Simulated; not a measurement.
**What other settings do to the phonons of (BP)1(GaN)2 [001] superlattice, started as zinc blende**

Wanted: the effect of changed and faulty phonon settings on (BP)1(GaN)2 [001] superlattice, started as zinc blende.

Main program and level: unnamed code; DFT PBEsol, scalar-relativistic, plane waves, PAW.

The structure was built from a prototype and need not be the compound's stable phase.

## Step 1: Set-up

Symmetry: Imm2, No. 44, orthorhombic system. The conventional cell has a = 3.098 Å, b = 3.216 Å, c = 13.970 Å, α = 90.00°, β = 90.00°, γ = 90.00°. B has 2 N at 1.76 Å and 2 P at 1.95 Å nearest. Nearest to Ga lie 2 N at 1.95 Å and 2 P at 2.27 Å. Ga has 4 N at 1.94 to 1.96 Å nearest. N has 4 Ga at 1.94 to 1.95 Å nearest. Nearest to N lie 2 B at 1.76 Å and 2 Ga at 1.96 Å. Nearest to P lie 2 B at 1.95 Å and 2 Ga at 2.27 Å. Farther neighbours and most contacts between anions are not listed.

## Step 2: Modes at Γ

The cell comes from relaxations at this level that are not shown. The zone centre is the only wavevector solved here; it holds the modes that light can see, as far as symmetry allows. No field response is asked, since the mesh shows no gap.

Contents of input.yaml:

```yaml
crystal:
  lattice:
    - [2.2743447456, 2.2743447456, 0.0]
    - [-2.1909136356, 2.1909136356, 0.0]
    - [2.2326291906, 0.041715555, 6.9850490577]
  atoms:
    - { symbol: B, position: [0.017015945, -0.017015945, -0.03403189] }
    - { symbol: Ga, position: [0.3193839703, 0.6806160297, 0.3612320594] }
    - { symbol: Ga, position: [0.657009363, 0.342990637, 0.6859812739] }
    - { symbol: "N", position: [0.7408778589, 0.7591221411, 0.5182442822] }
    - { symbol: "N", position: [0.0773090233, 0.4226909767, 0.8453819533] }
    - { symbol: P, position: [0.4384038394, 0.0615961606, 0.1231923212] }
kpoints:
  mp_grid: { grid: [12, 12, 12] }
hamiltonian:
  xc: pbesol
scf:
  occupations: { method: methfessel_paxton, width: 0.2 }
output:
  eigenvalues: true
phonons:
  method: dfpt
```

On the command line:

```bash
$ dft run input.yaml --threads 8 --pin off --max-ram 14336MiB --backend cpu --events-out ev --progress --plain --runs-dir out
```

Numbers of over 12 decimals in the logs are rounded to 6 here.

Output:

```text
Warning: crystal.symmetry: narrowed to the stabiliser of the run's FFT grids — unitary ops 4 → 1. A phonons.method: dfpt run fills in the rows of the dynamical matrix that it does not solve by its symmetry operations, which is exact only for operations that map its FFT grids onto themselves: filled in by any other, the frequencies could depend on the order in which like atoms are typed, or, by more than the grids' own error, on where the crystal sits among the grids' points. Excluded: 3 operations. The run can therefore solve more perturbations, solve them on more k-points, or both, and cost more. [rest of the remark cut]
Engine: dft, aarch64-unknown-linux-gnu
Pseudopotentials: kind: paw
Pseudopotential: B, paw, valence charge 3, recommended cutoff 420 eV (normal), B.paw
Pseudopotential: Ga, paw, valence charge 13, recommended cutoff 420 eV (normal), Ga.paw
Pseudopotential: N, paw, valence charge 5, recommended cutoff 420 eV (normal), N.paw
Pseudopotential: P, paw, valence charge 5, recommended cutoff 420 eV (normal), P.paw
Functional definition: PBEsol
  exchange = pbesol_x
  correlation = pbesol_c
Crystal: 6 atoms, lattice volume = 69.612 Å³
Basis set: ecut = 420 eV, 1375 PW (Γ), exchange–correlation on 48×48×100 points (8 copies of the dense FFT grid, shifted against one another)
Bands: 28, of which v1, the nominal top of the filled ones, is band 22 counted from 1 (21 counted from 0)
Symmetry: 4 space group operations
k-points: 868 of 1728 (irreducible under 1 space group operation, time reversal used)
Non-local potential: B, projectors of the file, l = 0: 2, l = 1: 2, l = 2: 1
Non-local potential: Ga, projectors of the file, l = 0: 2, l = 1: 2, l = 2: 3, l = 3: 1
Non-local potential: N, projectors of the file, l = 0: 2, l = 1: 2, l = 2: 1
Non-local potential: P, projectors of the file, l = 0: 2, l = 1: 2, l = 2: 2
PAW form: soft (Blöchl's): semilocal exchange-correlation on the pseudo side does not see the compensation charge
PAW frozen core: B, regenerated for the run's functional, and the local potential with it (the file was generated under x = pbe(κ = 0.804, μ = 0.219515), c = pbe(β = 0.066725))
PAW frozen core: Ga, regenerated for the run's functional, and the local potential with it (the file was generated under x = pbe(κ = 0.804, μ = 0.219515), c = pbe(β = 0.066725))
PAW frozen core: N, regenerated for the run's functional, and the local potential with it (the file was generated under x = pbe(κ = 0.804, μ = 0.219515), c = pbe(β = 0.066725))
PAW frozen core: P, regenerated for the run's functional, and the local potential with it (the file was generated under x = pbe(κ = 0.804, μ = 0.219515), c = pbe(β = 0.066725))
PAW one-centre angular grid: B, 110 points (default); XC on 64 Gauss nodes
PAW one-centre angular grid: Ga, 590 points (default); XC on 64 Gauss nodes
PAW one-centre angular grid: N, 110 points (default); XC on 64 Gauss nodes
PAW one-centre angular grid: P, 110 points (default); XC on 64 Gauss nodes
Initial density: superposition of atomic densities (neutral atoms: chi_scale 0, normalization atom), corrected by the library's trained network
Initial wavefunctions: pseudopotential atomic-orbital guess
Functional: x = pbesol(κ = 0.804, μ = 0.123457), c = pbesol(β = 0.046)
SCF iter   1: F=—  HF=-9137.590881 eV  |F-HF|=—  |Δ(HF+E_count)|=         —  Δρ=1.20e-2  dr2=1.19e-1  ethr=1.77e-3  ⟨swp⟩=6.0  Hψ=108318  notcnv=0
preconditioner: auto → Kerker (q_TF=auto, 2.527 Å⁻¹)  [metal: Δε(μ)=0.021 eV  Ē_g=14.953 eV  σ=0.200 eV  W_gap=0.09  n_scr=20 (ndim 8)  ℏωp=29.5 eV  f_vac=0.000  D(μ)=0.44/eV (n_scr^D=2)]
SCF iter   2: F=—  HF=-9137.563858 eV  |F-HF|=—  |Δ(HF+E_count)|=   2.70e-2  S|Δr|=    0.00e0  Δρ=3.53e-3  dr2=1.23e-2  ethr=2.71e-4  ⟨swp⟩=1.6  Hψ=32813  notcnv=0  defer=2
SCF iter   3: F=—  HF=-9137.561209 eV  |F-HF|=—  |Δ(HF+E_count)|=   2.65e-3  S|Δr|=    0.00e0  Δρ=1.50e-3  dr2=2.13e-3  ethr=2.79e-5  ⟨swp⟩=2.3  Hψ=28234  notcnv=0  defer=2
SCF iter   4: F=—  HF=-9137.560682 eV  |F-HF|=—  |Δ(HF+E_count)|=   5.28e-4  S|Δr|=    0.00e0  Δρ=3.20e-4  dr2=1.70e-4  ethr=4.84e-6  ⟨swp⟩=2.0  Hψ=31505  notcnv=0  defer=2
SCF iter   5: F=—  HF=-9137.560681 eV  |F-HF|=—  |Δ(HF+E_count)|=   1.87e-7  S|Δr|=    0.00e0  Δρ=2.09e-4  dr2=5.12e-5  ethr=3.87e-7  ⟨swp⟩=2.0  Hψ=40823  notcnv=0  defer=2
SCF iter   6: F=—  HF=-9137.560665 eV  |F-HF|=—  |Δ(HF+E_count)|=   1.68e-5  S|Δr|=    0.00e0  Δρ=7.26e-5  dr2=1.25e-5  ethr=1.16e-7  ⟨swp⟩=2.3  Hψ=40839  notcnv=0  defer=2
SCF iter   7: F=—  HF=-9137.560662 eV  |F-HF|=—  |Δ(HF+E_count)|=   2.31e-6  S|Δr|=    0.00e0  Δρ=4.00e-5  dr2=2.36e-6  ethr=2.85e-8  ⟨swp⟩=2.0  Hψ=40474  notcnv=0  defer=2
SCF iter   8: F=—  HF=-9137.560663 eV  |F-HF|=—  |Δ(HF+E_count)|=   8.13e-7  S|Δr|=    0.00e0  Δρ=1.73e-5  dr2=5.03e-7  ethr=5.36e-9  ⟨swp⟩=2.6  Hψ=41930  notcnv=0  defer=6
SCF iter   9: F=—  HF=-9137.560663 eV  |F-HF|=—  |Δ(HF+E_count)|=   4.06e-8  S|Δr|=    0.00e0  Δρ=4.87e-6  dr2=2.62e-8  ethr=1.14e-9  ⟨swp⟩=2.5  Hψ=35180  notcnv=0  defer=6
SCF iter  10: F=—  HF=-9137.560663 eV  |F-HF|=—  |Δ(HF+E_count)|=   6.02e-9  S|Δr|=    0.00e0  Δρ=3.17e-6  dr2=7.17e-9  ethr=5.96e-11  ⟨swp⟩=2.0  Hψ=42373  notcnv=0  defer=11
SCF iter  11: F=—  HF=-9137.560663 eV  |F-HF|=—  |Δ(HF+E_count)|=   5.24e-9  S|Δr|=    0.00e0  Δρ=1.09e-6  dr2=1.36e-9  ethr=1.63e-11  ⟨swp⟩=2.0  Hψ=42464  notcnv=0  defer=16
SCF iter  12: F=—  HF=-9137.560663 eV  |F-HF|=—  |Δ(HF+E_count)|=  6.00e-11  S|Δr|=    0.00e0  Δρ=4.51e-7  dr2=2.81e-10  ethr=3.10e-12  ⟨swp⟩=2.0  Hψ=40018  notcnv=0  defer=18
SCF iter  13: F=—  HF=-9137.560663 eV  |F-HF|=—  |Δ(HF+E_count)|=  1.27e-11  S|Δr|=    0.00e0  Δρ=2.46e-7  dr2=7.35e-11  ethr=1.00e-12  ⟨swp⟩=2.2  Hψ=31802  notcnv=0  defer=18
SCF iter  14: F=-9137.560663 eV  HF=-9137.560663 eV  |F-HF|=3.64e-12  |Δ(HF+E_count)|=  9.09e-12  S|Δr|=    0.00e0  Δρ=8.05e-8  dr2=6.65e-12  ethr=1.00e-12  ⟨swp⟩=10.3  Hψ=140764  notcnv=0
SCF 1 converged in 14 iterations: F = -9137.560663 eV  dr2 = 6.65e-12
  greatest PAW one-centre occupation: 0.995 electrons in one spin orbital (limit 2), on the Ga atom at site 2 (counted from 0), in its partial waves of l = 2
DFPT response loops at Γ: preconditioner auto → Kerker (q_TF=auto, 2.527 Å⁻¹) (partly filled bands, converged f_vac=0.000); β = 1.00, the filter's whole step (`scf.mixing.beta` (0.50) is not read by the response loops under this deck's `scf.mixing.preconditioner`; to damp them name `kerker` or `kerker_dos`, under which they read `scf.mixing.beta`, and type it under 1.00, their step now; both keys bind the ground state too); Broyden in place of MSR1
SCF converged after 14 iterations
Stability not checked: this state was not tested for a lower state beside it, because cold or Methfessel-Paxton smearing, or corrected tetrahedra, fill the levels in a way that the test cannot read (fill_not_monotonic; see scf.lower_state_search)
Free energy (F): -9137.560663 eV
Harris-Foulkes:  -9137.560663 eV  (|F-HF|=3.64e-12)
Internal energy: -9137.561262 eV  (E = F + TS)
E sigma→0 (E₀):  -9137.560813 eV
Entropy (-TS):   0.000599 eV (0.100 meV/atom)
Fermi energy:    11.527609 eV
Step filling:    the computed levels leave a gap of 0.0066 eV = 0.0 smearing widths at the electron count; against every level under it full and every level over it empty, smearing changes F+E_penalty+E_count by +0.311 meV and its σ→0 estimate by +0.161 meV
--- Per-component energies (eV) ---
  E_band       = -10.414486
  E_kinetic    = 611.720018
  E_local      = -4646.327175  (includes V_loc(G=0)·N_el)
  E_nonlocal   = 993.962703
  E_hartree    = 2138.355050
  E_xc         = -349.311183
  E_vxc        = -367.630797  (∫ρ·V_xc dr)
  E_paw        = -4778.084686  (= ΣΔE_a)
  E_vpaw       = -878.849361  (= ΣTr[D̂ρ^β])
  E_aug_tail   = 0.000018  (compensation charges beyond the density's cutoff)
  E_ewald      = -3109.718967
  E_core_change = 1.842960  (= ΣΔE_core)
  E_smearing   = 0.000599  (= −TS)
  E_closure    = -0.000000  (closes the sum)
  Σ components = -9137.560663   (vs F -9137.560663, Δ=0.00e0)
--- Band table (eV; the first three rows and the last of 868) ---
  k-point 0: bands = [... 18 lower, 7.5312, 9.0664, 9.6697, 10.7247, 11.3942, 11.8488, 13.8167, 14.6491, ... 2 higher]
  k-point 1: bands = [... 18 lower, 7.5399, 8.9579, 9.6458, 10.7872, 11.3806, 11.8713, 13.8055, 14.6772, ... 2 higher]
  k-point 2: bands = [... 18 lower, 7.5634, 8.6846, 9.5800, 10.9155, 11.3430, 11.9451, 13.7755, 14.7565, ... 2 higher]
  k-point 867: bands = [... 18 lower, 5.2716, 5.3340, 6.3235, 6.4025, 11.7112, 13.3129, 13.4358, 14.3454, ... 2 higher]
--- Phonons (Γ-DFPT): 18 representative perturbations + reference, on 868 of 1728 k-points (Σ response iterations 66) ---
  ASR residual: 8.203e-5 → 0.000e0 eV/Å²; symmetrization residual: 2.017e-6 eV/Å²
  The last average, over the group as it would stand without the narrowing to the FFT grids, took up to 5.502e-6 eV/Å² of the zone centre's force constants
  ASR residual per site (eV/Å²): 1.54e-5 3.61e-5 3.21e-5 7.63e-6 8.20e-5 1.34e-5
  Γ frequencies (cm⁻¹): -302.57 0.00 0.00 0.00 142.18 150.95 221.01 264.37 284.20 365.40 379.36 556.47 567.52 581.95 596.43 616.46 782.43 801.56
  non-analytic LO–TO correction: not included (Born effective charges unavailable; polar crystals: no LO–TO splitting at Γ)
```

Wall time 6.6 min (8 threads of Arm Neoverse V2, shared host); peak memory 6 GiB; 47 min of CPU time.

The column dr2 measures how far the density is from self-consistency, as an energy; F and HF (Harris–Foulkes) agree once it is small.

This step gave:

```yaml
volume_per_atom: 11.60 Å³
gap_on_the_k_mesh: 0 eV
sum_rule_residual_before_enforcement: 8.20e-5 eV/Å²
point_group: mm2
highest_optical_mode_at_the_zone_centre_no_lo_to_term: 801.6 cm⁻¹
lowest_optical_zone_centre_mode: -302.6 cm⁻¹
```

Patterns of degenerate modes are one choice out of their space. The modes at Γ (shares of kinetic energy by element, %) (negative means imaginary):

```
mode  frequency (cm⁻¹)  symmetry  B %  Ga %  N %  P %
   1            -302.6        B1   67     1   32    0
   2               0.0  acoustic    5    67   13   15
   3               0.0  acoustic    5    67   13   15
   4               0.0  acoustic    5    67   13   15
   5             142.2        B1    3    83    5    9
   6             150.9        B2    4    81    8    7
   7             221.0        B2   13    33    0   54
   8             264.4        B1   19    22   49   10
   9             284.2        A1    0    93    2    5
  10             365.4        A1   13    28   12   47
  11             379.4        B1    6    16   11   66
  12             556.5        B1    0    11   88    0
  13             567.5        B2    0    12   87    1
  14             582.0        A1    5     7   61   26
  15             596.4        B2    5     8   81    6
  16             616.5        A1    9     5   84    2
  17             782.4        A1   68     0   28    5
  18             801.6        B2   74     0   10   16
```

Displacements in mode 1 (-302.6 cm⁻¹), the largest set to 1:
```
B1   1.00 -1.00  0.00
Ga2  0.01 -0.01  0.00
Ga3 -0.04  0.04  0.00
N4  -0.08  0.08  0.00
N5  -0.61  0.61  0.00
P6   0.02 -0.02  0.00
```

Displacements in mode 5 (142.2 cm⁻¹), the largest set to 1:
```
B1  -0.64  0.64  0.00
Ga2  1.00 -1.00  0.00
Ga3 -1.00  1.00  0.00
N4  -0.75  0.75  0.00
N5  -0.29  0.29  0.00
P6   0.70 -0.70  0.00
```

Before it was imposed, the acoustic sum rule was missed by 8.2e-5 eV/Å². Small misses are needed for a sound result but don't prove that mesh and cutoff are converged. The lowest optical mode is imaginary, 302.6i cm⁻¹, so the energy falls along it.

## Step 3: Test: the unrelaxed cell

The change under test: the unrelaxed cell. Away from rest the second derivatives are not those of a minimum. Against the base run the input also has a 2×2×2 q mesh and a cap on SCF iterations.

Contents of input.yaml:

```yaml
crystal:
  lattice:
    - [2.25667, 2.25667, 0.0]
    - [-2.25667, 2.25667, 0.0]
    - [2.25667, 0.0, 6.77]
  atoms:
    - { symbol: B, position: [0.0, 0.0, 0.0] }
    - { symbol: Ga, position: [0.333333, 0.666667, 0.333333] }
    - { symbol: Ga, position: [0.666667, 0.333333, 0.666667] }
    - { symbol: "N", position: [0.75, 0.75, 0.5] }
    - { symbol: "N", position: [0.083333, 0.416667, 0.833333] }
    - { symbol: P, position: [0.416667, 0.083333, 0.166667] }
kpoints:
  mp_grid: { grid: [12, 12, 12] }
hamiltonian:
  xc: pbesol
scf:
  occupations: { method: methfessel_paxton, width: 0.2 }
  max_iter: 80
output:
  eigenvalues: true
phonons:
  method: dfpt
  qmesh: [2, 2, 2]
  temperatures: { t_max: 1000, t_step: 50 }
  qpath:
    path:
      - [[0.0, 0.0, 0.0], [0.0, 0.0, -0.5], [0.0, -0.47540473, -0.26229764]]
      - [[0.0, -0.52459527, 0.26229764], [0.0, 0.0, 0.0], [-0.52650414, 0.0, -0.26325207]]
      - [[-0.47349586, 0.0, -0.73674793], [0.0, 0.0, -0.5]]
      - [[0.0, 0.0, 0.0], [0.0, -0.5, 0.0], [-0.5, -0.5, -0.25], [-0.5, 0.0, -0.5], [0.0, 0.0, 0.0], [-0.5, -0.5, 0.0], [-0.5, -0.5, -0.25]]
    npoints: 10
```

Output:

```text
Warning: the atoms were moved onto the symmetric positions of the space group found under crystal.symmetry.tolerance 1.0e-5 (fractional; no operation is sought that the atoms, as they stand in a round, miss by more than twice it, and no atom is moved by as much as it), and the run uses the moved positions. Before a round's move an operation carried an atom to 4.51e-6 Å from where it should land, the largest such dist [...]
Warning: phonons: the dynamical matrix that this run interpolates holds no multipole term above the dipole-dipole one, and a site of this crystal is no centre of inversion, so its interpolated transverse optical and acoustic branches and sound speeds can stay off near Gamma, and the density of states and the thermodynamics with them. What a run solves at a wave vector of phonons.qpoints, Gamma apart, where the deck admits one, is free of this, and under fd what a larger phonons.supercell samples
Warning: crystal.symmetry: narrowed to the stabiliser of the run's FFT grids — unitary ops 4 → 1. A phonons.method: dfpt run fills in the rows of the dynamical matrix that it does not solve by its symmetry operations, which is exact only for operations that map its FFT grids onto themselves: filled in by any other, the frequencies could depend on the order in which like atoms are typed, or, by more than the grids' own error, on where the crystal sits among the grids' points. Excluded: 3 operations. The run can therefore solve more perturbations, solve them on more k-points, or both, and cost more. [rest of the remark cut]
Engine: dft, aarch64-unknown-linux-gnu
Pseudopotentials: kind: paw
Pseudopotential: B, paw, valence charge 3, recommended cutoff 420 eV (normal), B.paw
Pseudopotential: Ga, paw, valence charge 13, recommended cutoff 420 eV (normal), Ga.paw
Pseudopotential: N, paw, valence charge 5, recommended cutoff 420 eV (normal), N.paw
Pseudopotential: P, paw, valence charge 5, recommended cutoff 420 eV (normal), P.paw
Functional definition: PBEsol
  exchange = pbesol_x
  correlation = pbesol_c
Crystal: 6 atoms, lattice volume = 68.953 Å³
Basis set: ecut = 420 eV, 1347 PW (Γ), exchange–correlation on 48×48×96 points (8 copies of the dense FFT grid, shifted against one another)
Bands: 28, of which v1, the nominal top of the filled ones, is band 22 counted from 1 (21 counted from 0)
Symmetry: 4 space group operations
k-points: 868 of 1728 (irreducible under 1 space group operation, time reversal used)
Non-local potential: B, projectors of the file, l = 0: 2, l = 1: 2, l = 2: 1
Non-local potential: Ga, projectors of the file, l = 0: 2, l = 1: 2, l = 2: 3, l = 3: 1
Non-local potential: N, projectors of the file, l = 0: 2, l = 1: 2, l = 2: 1
Non-local potential: P, projectors of the file, l = 0: 2, l = 1: 2, l = 2: 2
PAW form: soft (Blöchl's): semilocal exchange-correlation on the pseudo side does not see the compensation charge
[...]
SCF iter   9: F=—  HF=-9135.261719 eV  |F-HF|=—  |Δ(HF+E_count)|=   8.25e-9  S|Δr|=    0.00e0  Δρ=8.15e-7  dr2=4.54e-10  ethr=2.03e-11  ⟨swp⟩=2.2  Hψ=36637  notcnv=0  defer=6
SCF iter  10: F=—  HF=-9135.261719 eV  |F-HF|=—  |Δ(HF+E_count)|=  1.86e-10  S|Δr|=    0.00e0  Δρ=1.58e-7  dr2=1.97e-11  ethr=1.03e-12  ⟨swp⟩=2.9  Hψ=44218  notcnv=0  defer=6
[...]
SCF 1 converged in 11 iterations: F = -9135.261719 eV  dr2 = 2.57e-12
[...]
Symmetry: 1 space group operations
k-points: 868 of 1728 (time reversal used)
[...]
eigensolver tolerance schedule: the retry pair's looser diagonalisation over-reported the residual by 286878.46 of it (diagonalisation noise at an unbounded share of the residual, at the tolerance the schedule requests for it); recorded, not acted on — ethr = c·dr2/N_el stays at c = 1.0e-1
[...]
SCF 2 converged in 6 iterations: F = -9135.261719 eV  dr2 = 1.37e-12
[...]
eigensolver tolerance schedule: the retry pair's looser diagonalisation over-reported the residual by 402297.04 of it (diagonalisation noise at an unbounded share of the residual, at the tolerance the schedule requests for it); recorded, not acted on — ethr = c·dr2/N_el stays at c = 1.0e-1
[...]
SCF 3 converged in 3 iterations: F = -9135.261719 eV  dr2 = 6.60e-11
NSCF: frozen V_eff on 3 k-points
DFPT response loops at Γ: preconditioner auto → Resta (q_TF=auto, 2.531 Å⁻¹)  ε∞=7.1 (no band partly filled); β = 1.00, the filter's whole step (`scf.mixing.beta` (0.50) is not read by the response loops at its default; to damp them type it under 1.00, their step now; it binds the ground state too); Broyden in place of MSR1
── the response to a field inside a basis, on 14×14×12 k-points: an SCF that follows is theirs, and a resumed run solves both again ──
Bands: 23, of which v1, the nominal top of the filled ones, is band 22 counted from 1 (21 counted from 0)
k-points: 1176 of 2352 (irreducible under 1 space group operation, time reversal used)
[...]
Eigensolver: Dense (1176 Hₖ)
[...]
SCF 1 converged in 4 iterations: F = -9135.247260 eV  dr2 = 2.79e-8
DFPT response loops at Γ: preconditioner auto → Resta (q_TF=auto, 2.531 Å⁻¹)  ε∞=6.4 (no band partly filled); β = 1.00, the filter's whole step (`scf.mixing.beta` (0.50) is not read by the response loops at its default; to damp them type it under 1.00, their step now; it binds the ground state too); Broyden in place of MSR1
NSCF: frozen V_eff on 280 k-points
WARN: eigensolver did not converge in 6 slots of this pass, the one above among them; of largest residual over every band (k=36): 1 band(s) unlocked (lowest unlocked band 27, counted from 0; max residual 1.62e-4 eV among the unlocked bands, 1.62e-4 eV over every band); of lowest unlocked band (k=35): band 27
NSCF: frozen V_eff on 868 k-points
DFPT response loops at q = (0, 0, 0) (fractional): preconditioner auto → Kerker (q_TF=auto, 2.531 Å⁻¹) (partly filled bands, converged f_vac=0.000); β = 1.00, the filter's whole step (`scf.mixing.beta` (0.50) is not read by the response loops under this deck's `scf.mixing.preconditioner`; to damp them name `kerker` or `kerker_dos`, under which they read `scf.mixing.beta`, and type it under 1.00, their step now; both keys bind the ground state too); Broyden in place of MSR1
NSCF: frozen V_eff on 1736 k-points
DFPT response loops at q = (0, 0, -0.5) (fractional): mixed as the last ones told, above
```

It took 11 min on 8 threads; peak memory 8.4 GiB.

The run was cut off at the time limit after its SCF cycle had converged; no result of it is taken.

The program's message: “Warning: the atoms were moved onto the symmetric positions of the space group found under crystal.symmetry.tolerance 1.0e-5 (fractional; no operation is sought that the atoms, as they stand in a round …”

The fault put into the input: phonons at the unrelaxed input cell.

[end of part 1 of 2]

[Logs are printed without paths, hosts, clocks, repeated set-up lines and the standing remarks that a program may print on its own settings, such as how far it seeks lower states.]

[Hosts, paths, dates, database ids (printed as entryN), source tags and the programs' standing remarks are cut or masked in the printed files.]
